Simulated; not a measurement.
## Band gap of InTe (GaSe-type monolayer) from density functionals to GW

Wanted: a ladder of band gaps for InTe (GaSe-type monolayer), cheapest first.

Main program and level: unnamed code; density functionals, hybrids and G0W0, plane waves, PAW.

### 1. The starting structure

The cell holds 4 atoms: 2 In and 2 Te. Its edges and angles: a = 4.388 Å, b = 4.388 Å, c = 34.400 Å, α = 90.0°, β = 90.0°, γ = 120.0°. Vacuum lies along c.

The structure was relaxed with PBE. The runs that relaxed it are not among those shown. Spin-orbit coupling is left out unless a step names it. The Coulomb interaction is cut off across the vacuum.

### 2. PBE on the 6×6×1 mesh

Levels along a band path, at the cheap level, show where the edges lie and whether the meshes to come will hold them.

This step: DFT, PBE, plane waves, PAW; PAW set soft_1.

The input, input.yaml:

```yaml
crystal:
  lattice:
    - [4.387624837, 0.0, 0.0]
    - [-2.1938124185, 3.7997945711, 0.0]
    - [0.0, 0.0, 34.4]
  atoms:
    - { symbol: In, position: [0.3333333333, 0.6666666667, 0.541019175] }
    - { symbol: In, position: [0.3333333333, 0.6666666667, 0.458980825] }
    - { symbol: Te, position: [0.6666666667, 0.3333333333, 0.5811509053] }
    - { symbol: Te, position: [0.6666666667, 0.3333333333, 0.4188490947] }
  periodic: [true, true, false]
kpoints:
  mp_grid: { grid: [6, 6, 1] }
  band_path:
    path:
      - [0, 0, 0]
      - [0.5, 0, 0]
      - [0.3333333333333, 0.3333333333333, 0]
      - [0, 0, 0]
    npoints: 10
hamiltonian:
  xc: pbe
  pseudopotentials: { kind: paw, paw: { folder: soft_1 } }
scf:
  occupations: { method: fermi_dirac, width: 0.02 }
  n_extra_bands: 5
output:
  eigenvalues: true
  forces: true
  stress: true
  write_density: true
  write_potential: true
  elf: true
  volumetric_format: npy
```

Started as:

```
$ dft run input.yaml --threads 3 --pin off --max-ram 92160MiB --backend cuda --events-out ev --progress --plain --runs-dir out --devices 1 --max-vram 13GiB
```

Numbers of over 12 decimals in the logs are rounded to 6 here.

Log:

```text
scf.n_extra_bands = 5 over 29 filled bands (N_el = 58.0): the run solves 34 bands
GPUs: using 1 of 1 available (devices: 1).
Engine: dft, x86_64-unknown-linux-gnu
Pseudopotentials: kind: paw
Pseudopotential: In, paw, valence charge 13, recommended cutoff 420 eV (normal), soft_1/In.paw
Pseudopotential: Te, paw, valence charge 16, recommended cutoff 420 eV (normal), soft_1/Te.paw
Functional definition: PBE
  parameter kappa = 0.804
  parameter beta = 0.066725
  exchange = pbe_x(kappa = kappa, mu = beta*pi^2/3)
  correlation = pbe_c(beta = beta)
device memory: the entry about to start is reckoned to put 6.2 GiB on a device that reports 40.6 GiB free (of which the cap on the GPU budget leaves the run 13.0 GiB)
GPU FFT provider: cuFFT
GPU libraries: cuBLAS 13.8.2, cuFFT 12.4.0, cuSOLVER 12.3.4
Crystal: 4 atoms, lattice volume = 573.519 Å³
Basis set: ecut = 420 eV, 11293 PW (Γ), exchange–correlation on 60×60×480 points (8 copies of the dense FFT grid, shifted against one another)
Bands: 34, of which v1, the nominal top of the filled ones, is band 29 counted from 1 (28 counted from 0)
Symmetry: 12 space group operations
Space group: P-6m2 (ITA 187), of the structure as read, at distance tolerance 8.3e-5 Å
k-points: 7 of 36 (time reversal used)
Non-local potential: In, projectors of the file, l = 0: 2, l = 1: 2, l = 2: 2, l = 3: 1
Non-local potential: Te, projectors of the file, l = 0: 2, l = 1: 2, l = 2: 2, l = 3: 1
PAW form: soft (Blöchl's): semilocal exchange-correlation on the pseudo side does not see the compensation charge
PAW one-centre angular grid: In, 590 points (default); XC on 64 Gauss nodes
PAW one-centre angular grid: Te, 590 points (default); XC on 64 Gauss nodes
Initial density: superposition of atomic densities (neutral atoms: chi_scale 0, normalization atom)
Initial wavefunctions: pseudopotential atomic-orbital guess
GPU buffer pool allocated for 216000 grid points (all kernels)
GPU transforms: local potential and band sums: pruned to the plane-wave sphere, on 30×30×240
Functional: x = pbe(κ = 0.804, μ = 0.219515), c = pbe(β = 0.066725)
iter 1 solved again at ethr=1.62e-3 eV; its pass at ethr=3.10e-3 eV (dr2=9.40e-1 eV) is discarded
SCF iter   1: F=—  HF=-25157.463409 eV  |F-HF|=—  |Δ(HF+E_count)|=         —  Δρ=1.03e-2  dr2=9.38e-1  ethr=1.62e-3  ⟨swp⟩=1.0  Hψ=1778  notcnv=0
preconditioner: auto → Resta (q_TF=auto, 1.862 Å⁻¹)  ε∞=1.6  [insulator: Δε(μ)=1.386 eV  Ē_g=12.430 eV  σ=0.020 eV  W_gap=1.00  n_scr=74 (ndim 8)  ℏωp=9.6 eV  f_vac=0.718  D(μ)=0.00/eV (n_scr^D=0)  ε∞_Penn≈1.6  vacuum switching on, ρ_ref=1.1e-2 e/Å³]
SCF iter   2: F=—  HF=-25157.312044 eV  |F-HF|=—  |Δ(HF+E_count)|=   1.51e-1  Δρ=5.64e-3  dr2=2.86e-1  ethr=1.62e-3  ⟨swp⟩=4.6  Hψ=506  notcnv=0
SCF iter   3: F=—  HF=-25157.309922 eV  |F-HF|=—  |Δ(HF+E_count)|=   2.12e-3  Δρ=3.03e-3  dr2=1.69e-1  ethr=4.93e-4  ⟨swp⟩=4.0  Hψ=508  notcnv=0  defer=7
SCF iter   4: F=—  HF=-25157.288264 eV  |F-HF|=—  |Δ(HF+E_count)|=   2.17e-2  Δρ=8.74e-4  dr2=4.50e-3  ethr=2.92e-4  ⟨swp⟩=3.4  Hψ=343  notcnv=0  defer=7
SCF iter   5: F=—  HF=-25157.289999 eV  |F-HF|=—  |Δ(HF+E_count)|=   1.74e-3  Δρ=2.88e-4  dr2=4.10e-4  ethr=7.76e-6  ⟨swp⟩=3.9  Hψ=609  notcnv=0  defer=7
SCF iter   6: F=—  HF=-25157.289823 eV  |F-HF|=—  |Δ(HF+E_count)|=   1.76e-4  Δρ=1.00e-4  dr2=4.05e-5  ethr=7.06e-7  ⟨swp⟩=2.1  Hψ=389  notcnv=0  defer=7
SCF iter   7: F=—  HF=-25157.290220 eV  |F-HF|=—  |Δ(HF+E_count)|=   3.98e-4  Δρ=2.14e-5  dr2=4.07e-6  ethr=6.98e-8  ⟨swp⟩=3.1  Hψ=444  notcnv=0  defer=7
SCF iter   8: F=—  HF=-25157.290221 eV  |F-HF|=—  |Δ(HF+E_count)|=   8.90e-7  Δρ=8.25e-6  dr2=3.80e-7  ethr=7.02e-9  ⟨swp⟩=3.0  Hψ=464  notcnv=0  defer=7
SCF iter   9: F=-25157.290221 eV  HF=-25157.290221 eV  |F-HF|=4.52e-9  |Δ(HF+E_count)|=   1.52e-7  Δρ=1.24e-6  dr2=9.43e-9  ethr=1.72e-10  ⟨swp⟩=23.3  Hψ=2468  notcnv=0
SCF 1 converged in 9 iterations: F = -25157.290221 eV  dr2 = 9.43e-9
[...]
device memory: the entry about to start is reckoned to put 4.2 GiB on a device that reports 33.8 GiB free (of which the cap on the GPU budget leaves the run 13.0 GiB)
NSCF: frozen V_eff on 31 k-points
SCF converged after 9 iterations
Free energy (F): -25157.290221 eV
Harris-Foulkes:  -25157.290221 eV  (|F-HF|=4.52e-9)
Internal energy: -25157.290221 eV  (E = F + TS)
E sigma→0 (E₀):  -25157.290221 eV
Fermi energy:    -4.737076 eV
--- Per-component energies (eV) ---
  E_band       = -1385.552750
  E_kinetic    = 778.201577
  E_local      = -114339.016216  (includes V_loc(G=0)·N_el)
  E_nonlocal   = 786.185636
  E_hartree    = 56558.370550
  E_xc         = -528.672833
  E_vxc        = -379.593780  (∫ρ·V_xc dr)
  E_paw        = -17761.914408  (= ΣΔE_a)
  E_vpaw       = -1348.065679  (= ΣTr[D̂ρ^β])
  E_aug_tail   = 0.000497  (compensation charges beyond the density's cutoff)
  E_ewald      = 49349.554976
  E_smearing   = -0.000000  (= −TS)
  E_closure    = -0.000000  (closes the sum)
  Σ components = -25157.290221   (vs F -25157.290221, Δ=0.00e0)
--- Forces (eV/Å), atoms counted from 1 ---
  atom   1  In     0.00000000    -0.00000000     0.00239065
  atom   2  In     0.00000000    -0.00000000    -0.00239065
  atom   3  Te    -0.00000000     0.00000000    -0.00000997
  atom   4  Te    -0.00000000     0.00000000     0.00000997
  max |Σ_I F_I| component: 8.79e-17 eV/Å
--- 2D stress c σ (N/m, compression-positive) ---
       -0.013286       0.000000       0.000000
       -0.000000      -0.013286      -0.000000
        0.000000       0.000000       0.000000
  P = ½ c Tr σ = -0.0133 N/m
--- Band table (eV; the first three rows and the last of 7) ---
  k-point 0: bands = [... 25 lower, -5.8435, -5.7345, -5.7345, -5.4569, -4.0775, -3.1982, -1.6681, -1.6681, ... 1 higher]
  k-point 1: bands = [... 25 lower, -6.7291, -6.1620, -6.0152, -5.4335, -3.2797, -2.7545, -1.7344, -1.3534, ... 1 higher]
  k-point 2: bands = [... 25 lower, -6.9599, -6.6647, -6.4717, -5.9039, -3.5349, -3.2812, -1.4542, -1.3724, ... 1 higher]
  k-point 6: bands = [... 25 lower, -7.9626, -7.0149, -6.7006, -6.5221, -3.1262, -3.0667, -1.5542, -0.9350, ... 1 higher]
```

Elapsed: 13 s, on 1 × NVIDIA H100 80GB HBM3 (shared by 6 runs) with 3 threads of AMD EPYC 7R13 (Zen 3), shared host; peak memory 1.1 GiB; 7.7 s of CPU time.

In the SCF lines HF is the Harris–Foulkes energy and dr2 the Hartree energy of the density residual, in eV; the loop may stop once dr2 is under the threshold and the program's other checks hold. Hψ counts applications of the Hamiltonian.

Numbers from this step:

| Quantity | Value |
| --- | --- |
| filled bands | 29 |
| gap | 1.325 eV |
| valence top at | k = (0.067, 0.067, 0.000) |
| conduction bottom at | Γ |
| least direct gap | 1.379 eV |
| cell height | 34.4 Å |
| thickness between outer atoms | 5.583 Å |
| ionisation potential (top face) | 5.403 eV |
| electron affinity (top face) | 4.077 eV |

The gap is indirect, with the least direct gap 0.05 eV higher.

### 3. PBE+SOC on the 6×6×1 mesh

Spin-orbit coupling can split or shift the edges; a non-collinear run measures by how much.

This step: DFT, PBE with spin-orbit coupling, plane waves, PAW; PAW set soft_1.

input.yaml, the sections that differ from step 2:

```yaml
hamiltonian:
  xc: pbe
  pseudopotentials: { kind: paw_fr, paw: { folder: soft_1 } }
scf:
  occupations: { method: fixed }
  n_extra_bands: 10
magnetization:
  noncollinear: true
  spin_orbit: true
output:
  eigenvalues: true
  forces: true
  stress: true
# crystal, kpoints: as in step 2
```

Log:

```text
[...]
GPUs: using 1 of 1 available (devices: 1).
[...]
non-collinear run that drives no moment, with spin-orbit: no starting moment large enough to seed its density (crystal.atoms[].spin), no starting occupations that ask for one, no magnetisation constraint and no magnetic field, so the semilocal B_xc is pinned to zero
[...]
GPU FFT provider: cuFFT
GPU libraries: cuBLAS 13.8.2, cuFFT 12.4.0, cuSOLVER 12.3.4
Crystal: 4 atoms, lattice volume = 573.519 Å³
Basis set: ecut = 420 eV, 11293 PW (Γ), exchange–correlation on 60×60×480 points (8 copies of the dense FFT grid, shifted against one another)
Bands: 68, of which v1, the nominal top of the filled ones, is band 58 counted from 1 (57 counted from 0)
Symmetry: 12 space group operations + 12 with time reversal
[...]
k-points: 7 of 36 (time reversal used)
[...]
atom   1  In     0.00000000    -0.00000000    -0.00433729
  atom   2  In     0.00000000    -0.00000000     0.00433729
  atom   3  Te     0.00000000     0.00000000     0.00680996
  atom   4  Te     0.00000000     0.00000000    -0.00680996
  max |Σ_I F_I| component: 7.86e-17 eV/Å
--- 2D stress c σ (N/m, compression-positive) ---
        0.040028       0.000000       0.000000
        0.000000       0.040028       0.000000
        0.000000       0.000000       0.000000
  P = ½ c Tr σ = 0.0400 N/m
--- Band table (eV; the first three rows and the last of 7) ---
  k-point 0: bands = [... 54 lower, -5.4360, -5.4360, -5.2774, -5.2774, -4.0498, -4.0498, -3.1972, -3.1972, ... 6 higher]
  k-point 1: bands = [... 54 lower, -6.0006, -6.0006, -5.3429, -5.3429, -3.2627, -3.2627, -2.7549, -2.7549, ... 6 higher]
  k-point 2: bands = [... 54 lower, -6.4957, -6.4957, -5.8285, -5.8285, -3.5280, -3.5280, -3.2661, -3.2661, ... 6 higher]
  k-point 6: bands = [... 54 lower, -6.8973, -6.5861, -6.4777, -6.4708, -3.2757, -3.0782, -3.0335, -2.9725, ... 6 higher]
  ° read free of the cell's end (the report's vacuum.weakly_bound_levels)
[key lines of the parts left out:]
SCF converged after 9 iterations
Magnetization: |M| = 0.0000 μB,  M = (+0.0000, +0.0000, +0.0000) μB
Free energy (F): -25166.559785 eV
Fermi energy:    -5.277368 eV
```

Elapsed: 15 s, on 1 × NVIDIA H100 80GB HBM3 (shared by 6 runs) with 3 threads; peak memory 1.9 GiB.

This step gave:

| Quantity | Value |
| --- | --- |
| filled bands | 58 |
| gap | 1.222 eV |
| valence top at | k = (0.033, 0.033, 0.000) |
| conduction bottom at | Γ |
| least direct gap | 1.228 eV |
| cell height | 34.4 Å |
| thickness between outer atoms | 5.583 Å |
| ionisation potential (top face) | 5.271 eV |
| electron affinity (top face) | 4.050 eV |

The gap stands −0.10 eV against PBE.

### 4. HSE06 on the 6×6×1 mesh

HSE06 mixes in a quarter of exact exchange at short range. Exchange couples all pairs of k points, which makes a full band path dear, so levels are read on the mesh and at chosen points.

This step: DFT, HSE06, plane waves, PAW; PAW set soft_1.

The input, input.yaml:

```yaml
crystal:
  lattice:
    - [4.387624837, 0.0, 0.0]
    - [-2.1938124185, 3.7997945711, 0.0]
    - [0.0, 0.0, 34.4]
  atoms:
    - { symbol: In, position: [0.3333333333, 0.6666666667, 0.541019175] }
    - { symbol: In, position: [0.3333333333, 0.6666666667, 0.458980825] }
    - { symbol: Te, position: [0.6666666667, 0.3333333333, 0.5811509053] }
    - { symbol: Te, position: [0.6666666667, 0.3333333333, 0.4188490947] }
  periodic: [true, true, false]
kpoints:
  mp_grid: { grid: [6, 6, 1] }
  band_path:
    path:
      - [0.0, 0.0, 0.0]
      - [0.5, 0.0, 0.0]
      - [0.3333333333, 0.3333333333, 0.0]
      - [0.0666666667, 0.0666666667, 0.0]
    npoints: 1
hamiltonian:
  xc: hse06
  pseudopotentials: { kind: paw, paw: { folder: soft_1 } }
scf:
  occupations: { method: fixed }
  n_extra_bands: 5
  convergence: { dr2_threshold: 1.0e-10 }
output:
  eigenvalues: true
```

Log:

```text
[...]
GPUs: using 1 of 1 available (devices: 1).
[...]
davidson cushion auto → on  (no smearing: the cushion is to keep the highest requested band from converging to the state above it; pin scf.eigensolver.cushion to override)
[...]
GPU FFT provider: cuFFT
GPU libraries: cuBLAS 13.8.2, cuFFT 12.4.0, cuSOLVER 12.3.4
Crystal: 4 atoms, lattice volume = 573.519 Å³
Basis set: ecut = 420 eV, 11293 PW (Γ)
[...]
k-point 0: bands = [... 25 lower, -6.3709, -6.2521, -6.2521, -5.9050, -3.8742, -2.9799, -1.4081, -1.4081, ... 1 higher]
  k-point 1: bands = [... 25 lower, -7.3280, -6.7141, -6.5576, -5.9043, -3.0442, -2.5637, -1.4582, -1.0693, ... 1 higher]
  k-point 2: bands = [... 25 lower, -7.5973, -7.2637, -7.0596, -6.4114, -3.3304, -3.1702, -1.2263, -1.1374, ... 1 higher]
  k-point 6: bands = [... 25 lower, -8.6845, -7.6750, -7.2699, -7.1440, -2.9950, -2.8708, -1.3349, -0.6735, ... 1 higher]
  the weakly bound empty levels are not read free of the cell's end (exact_exchange)
[key lines of the parts left out:]
Free energy (F): -25174.203248 eV
Fermi energy:    -5.904296 eV
```

The job ended after 39 s (1 × NVIDIA H100 80GB HBM3 (shared by 6 runs) with 3 threads; peak memory 1.7 GiB; 50 s of CPU time).

Numbers from this step:

| Property | Result |
| --- | --- |
| gap | 1.992 eV |
| valence top at | k = (0.067, 0.067, 0.000) |
| conduction bottom at | Γ |
| least direct gap | 2.031 eV |
| ionisation potential (top face) | 5.866 eV |
| electron affinity (top face) | 3.874 eV |

The gap stands +0.67 eV against PBE.

### 5. PBE0 on the 6×6×1 mesh

PBE0 differs from HSE06 by long-range exchange, so the pair shows what that tail is worth.

This step: DFT, PBE0, plane waves, PAW; PAW set soft_1.

Changes to input.yaml since step 4:

```diff
@@ -21,3 +21,3 @@
 hamiltonian:
-  xc: hse06
+  xc: pbe0
   pseudopotentials: { kind: paw, paw: { folder: soft_1 } }
@@ -26,4 +26,7 @@
   n_extra_bands: 5
-  convergence: { dr2_threshold: 1.0e-10 }
 output:
   eigenvalues: true
+  write_density: true
+  write_potential: true
+  elf: true
+  volumetric_format: npy
```

Log:

```text
[...]
GPUs: using 1 of 1 available (devices: 1).
[...]
GPU FFT provider: cuFFT
GPU libraries: cuBLAS 13.8.2, cuFFT 12.4.0, cuSOLVER 12.3.4
Crystal: 4 atoms, lattice volume = 573.519 Å³
Basis set: ecut = 420 eV, 11293 PW (Γ)
Bands: 34, of which v1, the nominal top of the filled ones, is band 29 counted from 1 (28 counted from 0)
Symmetry: 12 space group operations
[...]
k-points: 7 of 36 (time reversal used)
[...]
k-point 0: bands = [... 25 lower, -6.7052, -6.5804, -6.5804, -6.2439, -3.5834, -2.6703, -1.0588, -1.0588, ... 1 higher]
  k-point 1: bands = [... 25 lower, -7.6904, -7.0562, -6.8934, -6.2406, -2.7234, -2.2399, -1.1137, -0.7125, ... 1 higher]
  k-point 2: bands = [... 25 lower, -7.9725, -7.6192, -7.4075, -6.7563, -3.0060, -2.8559, -0.8800, -0.7922, ... 1 higher]
  k-point 6: bands = [... 25 lower, -9.0803, -8.0588, -7.6284, -7.5047, -2.6761, -2.5277, -0.9854, -0.3185, ... 1 higher]
  the weakly bound empty levels are not read free of the cell's end (exact_exchange)
[key lines of the parts left out:]
Free energy (F): -25171.094834 eV
Fermi energy:    -6.240624 eV
```

Run time: 35 s. Hardware: 1 × NVIDIA H100 80GB HBM3 (shared by 6 runs) with 3 threads; peak memory 1.8 GiB.

Numbers from this step:

```
gap                             : 2.620 eV
valence top at                  : k = (0.067, 0.067, 0.000)
conduction bottom at            : Γ
least direct gap                : 2.661 eV
ionisation potential (top face) : 6.203 eV
electron affinity (top face)    : 3.583 eV
```

The gap stands +1.29 eV against PBE.

[end of part 1 of 2]

[Paths, hosts, dates, memory and timing lines, banners, echoed tables and standing remarks are left out of the program output.]

[Logs are printed without paths, hosts, clocks, repeated set-up lines and the standing remarks that a program may print on its own settings, such as how far it seeks lower states.]

[Runs of the session that timed out or met a known fault of the program may be left out.]

[Cells called generated may have been cut or substituted from an entry of the Crystallography Open Database or the Materials Project.]

[Hosts, paths, dates, database ids (printed as entryN), source tags and the programs' standing remarks are cut or masked in the printed files.]
